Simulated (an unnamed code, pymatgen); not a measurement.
**Powder patterns of Ni3GeH with pymatgen**

Aim: the powder lines of Ni3GeH, from the structure by a short script. A made-up structure: cell and coordinates come from a PBEsol relaxation of a made-up starting structure.

Library: pymatgen 2026.9.24; kinematic powder X-ray diffraction, neutral independent atoms without anomalous dispersion, Lorentz-polarisation factor of an unpolarised beam without monochromator. For the neutron runs: kinematic powder neutron diffraction, constant wavelength, bound coherent scattering lengths of natural elements, Lorentz factor 1/(sin² θ cos θ), nuclear scattering alone.

## Run 1: Cu Kα1 X-rays, λ = 1.54056 Å

File run.py:

```python
from pymatgen.analysis.diffraction.xrd import XRDCalculator
from pymatgen.core import Lattice, Structure

s = Structure.from_spacegroup(
    "Pm-3m", Lattice.cubic(3.58626),
    ["Ge", "Ni", "H"],
    [[0.5, 0.5, 0.5],
     [0, 0, 0.5],
     [0, 0, 0]], tol=1e-3)
print(s.composition.formula, "|", len(s), "sites | density %.3f g/cm^3" % s.density)
calc = XRDCalculator(wavelength="CuKa1", debye_waller_factors={"Ge": 0.91, "Ni": 0.89, "H": 1.46})
pat = calc.get_pattern(s, two_theta_range=(0, 90))
print("two_theta,d_spacing,intensity,reflections")
for tt, d, i, hkls in zip(pat.x, pat.d_hkls, pat.y, pat.hkls):
    if i < 1:
        continue
    print(f"{tt:.3f},{d:.4f},{i:.2f}," + " ".join("(" + " ".join(map(str, h["hkl"])) + ")x%d" % h["multiplicity"] for h in hkls))
```

```console
$ python run.py
```

```text
Ni3 Ge1 H1 | 5 sites | density 8.991 g/cm^3
two_theta,d_spacing,intensity,reflections
43.681,2.0705,100.00,(1 1 1)x8
50.881,1.7931,45.93,(2 0 0)x6
74.819,1.2679,23.42,(2 2 0)x12
```

Time and hardware: 1.5 s on 4 threads of Arm Neoverse V1 (shared host), peak memory 0.17 GiB.

3 lines are printed; the strongest is 111 at 43.68° (d = 2.071 Å).

## Run 2: neutrons of λ = 2.41 Å

Changes to run.py:

```diff
@@ -1 +1 @@
-from pymatgen.analysis.diffraction.xrd import XRDCalculator
+from pymatgen.analysis.diffraction.neutron import NDCalculator
@@ -11 +11 @@
-calc = XRDCalculator(wavelength="CuKa1", debye_waller_factors={"Ge": 0.91, "Ni": 0.89, "H": 1.46})
+calc = NDCalculator(wavelength=2.41, debye_waller_factors={"Ge": 0.86, "Ni": 0.73, "H": 1.31})
```

```console
$ python run.py
```

```text
Ni3 Ge1 H1 | 5 sites | density 8.991 g/cm^3
two_theta,d_spacing,intensity,reflections
56.742,2.5359,3.97,(1 1 0)x12
71.179,2.0705,100.00,(1 1 1)x8
84.445,1.7931,41.45,(2 0 0)x6
```

Time and hardware: 1.5 s on 4 threads of Arm Neoverse V1, with other jobs on the host, peak memory 0.17 GiB.

3 lines are printed; the strongest is 111 at 71.18° (d = 2.071 Å).

## Run 3: Mo Kα (mean) X-rays, λ = 0.71073 Å

File sample.cif:

```cif
data_sample
_cell_length_a 3.58626
_cell_length_b 3.58626
_cell_length_c 3.58626
_cell_angle_alpha 90.0000
_cell_angle_beta 90.0000
_cell_angle_gamma 90.0000
_space_group_name_H-M_alt 'Pm-3m'
_space_group_IT_number 221
loop_
_space_group_symop_operation_xyz
  'x,y,z'
  '-x,-y,-z'
  '-y,x,z'
  'y,-x,-z'
  '-x,-y,z'
  'x,y,-z'
  'y,-x,z'
  '-y,x,-z'
  'x,-y,-z'
  '-x,y,z'
  '-y,-x,-z'
  'y,x,z'
  '-x,y,-z'
  'x,-y,z'
  'y,x,-z'
  '-y,-x,z'
  'z,x,y'
  '-z,-x,-y'
  'z,-y,x'
  '-z,y,-x'
  'z,-x,-y'
  '-z,x,y'
  'z,y,-x'
  '-z,-y,x'
  '-z,x,-y'
  'z,-x,y'
  '-z,-y,-x'
  'z,y,x'
  '-z,-x,y'
  'z,x,-y'
  '-z,y,x'
  'z,-y,-x'
  'y,z,x'
  '-y,-z,-x'
  'x,z,-y'
  '-x,-z,y'
  '-y,z,-x'
  'y,-z,x'
  '-x,z,y'
  'x,-z,-y'
  '-y,-z,x'
  'y,z,-x'
  '-x,-z,-y'
  'x,z,y'
  'y,-z,-x'
  '-y,z,x'
  'x,-z,y'
  '-x,z,-y'
loop_
_atom_site_label
_atom_site_type_symbol
_atom_site_fract_x
_atom_site_fract_y
_atom_site_fract_z
_atom_site_occupancy
  Ge1 Ge 0.500000 0.500000 0.500000 1
  Ni1 Ni 0.000000 0.000000 0.500000 1
  H1 H 0.000000 0.000000 0.000000 1
```

File run.py:

```python
from pymatgen.analysis.diffraction.xrd import XRDCalculator
from pymatgen.io.cif import CifParser

s = CifParser("sample.cif", occupancy_tolerance=1.01).parse_structures(primitive=False)[0]
print(s.composition.formula, "|", len(s), "sites | density %.3f g/cm^3" % s.density)
calc = XRDCalculator(wavelength="MoKa", debye_waller_factors={"Ge": 0.43, "Ni": 0.43, "H": 0.89})
pat = calc.get_pattern(s, two_theta_range=(1, 55))
print("2theta      d       I   hkl x multiplicity")
for tt, d, i, hkls in zip(pat.x, pat.d_hkls, pat.y, pat.hkls):
    if i >= 1:
        print("%7.3f %7.4f %7.2f  " % (tt, d, i) + " ".join("(" + " ".join(map(str, h["hkl"])) + ")x%d" % h["multiplicity"] for h in hkls))
```

```console
$ python run.py
```

```text
Ni3 Ge1 H1 | 5 sites | density 8.991 g/cm^3
2theta      d       I   hkl x multiplicity
 19.765  2.0705  100.00  (1 1 1)x8
 22.861  1.7931   48.86  (2 0 0)x6
 32.553  1.2679   29.12  (2 2 0)x12
 38.373  1.0813   30.40  (3 1 1)x24
 40.151  1.0353    8.43  (2 2 2)x8
 46.702  0.8966    3.21  (4 0 0)x6
 51.180  0.8227    8.26  (3 3 1)x24
 52.610  0.8019    7.25  (4 2 0)x24
```

Time and hardware: 1.5 s on 4 threads of Arm Neoverse V1, on a shared host, peak memory 0.19 GiB.

8 lines are printed; the strongest is 111 at 19.77° (d = 2.071 Å).

**Reading.** The cell of run 1 is cubic, Pm-3m. In the true structure no condition holds for general hkl: the lattice is primitive. The space group sets no further condition on zones or rows. Absences alone leave P23, Pm-3, P432, P-43m and Pm-3m; intensities must choose among them. Among the listed lines only 111 breaks h+k+l=2n, so the primitive lattice rests on few lines. The listed lines don't settle it: they also obey conditions that the true group lacks (for one, hkl: h, k, l all odd or all even), since the lines that break them are weak, overlapped or out of range. Groups such as F23, Fm-3, F432, F-43m, Fm-3m, Pn-3, Pn-3m and Pa-3, each with conditions of its own, can't be excluded from this list. The lines of run 1 alone also index on a smaller cell.

[Logs are printed without paths, hosts, clocks, repeated set-up lines and the standing remarks that a program may print on its own settings, such as how far it seeks lower states.]

[A formula made up here can match a known compound.]
